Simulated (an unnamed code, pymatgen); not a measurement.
# What does LuScAl5 look like in a diffractometer?

Space group P4/mmm (no. 123), a = 4.1033 Å, c = 8.1828 Å.

| site | atom | x | y | z |
| --- | --- | --- | --- | --- |
| 1a | Lu | 0 | 0 | 0 |
| 1b | Sc | 0 | 0 | 1/2 |
| 4i | Al | 1/2 | 0 | 0.7430 |
| 1c | Al | 1/2 | 1/2 | 0 |

The structure is made up (other elements in a known structure type) and was relaxed with DFT (PBEsol) in that symmetry; it need not be stable.

Q: Which lines appear with neutrons of λ = 1.494 Å between 5° and 75°, and how strong are they (lines of intensity 1 or more; isotropic B of 0.38 Å² (Lu), 0.74 Å² (Sc) and 0.64 Å² (Al))?

```csv
2θ (°),d (Å),I,hkl
10.476,8.1828,1.1,001
20.978,4.1033,28.8,100
21.040,4.0914,4.7,002
23.501,3.6680,12.8,101
29.838,2.9015,4.7,110
29.883,2.8973,28.7,102
36.797,2.3668,100.0,112
38.398,2.2715,4.8,103
42.704,2.0517,37.7,200
42.834,2.0457,18.5,004
48.042,1.8351,11.6,210
48.072,1.8340,3.8,202
48.161,1.8308,11.5,104
49.313,1.7906,5.8,211
52.992,1.6744,19.3,212
53.076,1.6719,3.3,114
58.763,1.5226,4.1,213
58.866,1.5201,2.1,105
61.982,1.4507,19.0,220
62.083,1.4486,37.5,204
66.205,1.3678,3.3,300
66.230,1.3673,2.2,222
66.302,1.3660,13.0,214
67.245,1.3491,1.6,301
70.295,1.2976,1.9,310
70.318,1.2972,5.9,302
70.507,1.2942,5.9,106
74.305,1.2369,56.1,312
74.490,1.2343,27.3,116
```

The strongest lines are 112 at 36.80°, 312 at 74.31° and 200 at 42.70°. Calculated with pymatgen: kinematic powder neutron diffraction, constant wavelength, bound coherent scattering lengths of natural elements, Lorentz factor 1/(sin² θ cos θ), nuclear scattering alone.

Intensity goes as |F|² × multiplicity × Lorentz factor, with F = Σ b exp(−B s²) × Σ exp 2πi(hx + ky + lz) over the elements, s = sin θ/λ (b in fm):

| hkl | s (Å⁻¹) | Lu: b·T × phase sum | Sc: b·T × phase sum | Al: b·T × phase sum | abs F | m | L | I |
| --- | --- | --- | --- | --- | --- | --- | --- | --- |
| 112 | 0.211 | 7.09 × (1.00) | 11.89 × (1.00) | 3.35 × (4.98) | 35.7 | 8 | 10.6 | 100.0 |
| 102 | 0.173 | 7.13 × (1.00) | 12.02 × (1.00) | 3.38 × (-1.00) | 15.8 | 8 | 15.6 | 28.7 |
| 104 | 0.273 | 7.01 × (1.00) | 11.63 × (1.00) | 3.29 × (-1.00) | 15.4 | 8 | 6.6 | 11.5 |

For 112, |F| is 100 % of what all atoms in phase would give; for 104 it is 44 %.

Run times and hardware (LuScAl5), all on 4 threads of AMD EPYC 9R14 (Zen 4), shared host:

| program | run | level | atoms | k-mesh | cutoff | wall time |
| --- | --- | --- | --- | --- | --- | --- |
| pymatgen | neutron powder pattern | – | – | – | – | 1.2 s |
| unnamed code | cell relaxation | PBEsol | 7 | 6×6×4 | 420 eV | 20 s |

[Logs are printed without paths, hosts, clocks, repeated set-up lines and the standing remarks that a program may print on its own settings, such as how far it seeks lower states.]

[A formula made up here can match a known compound.]
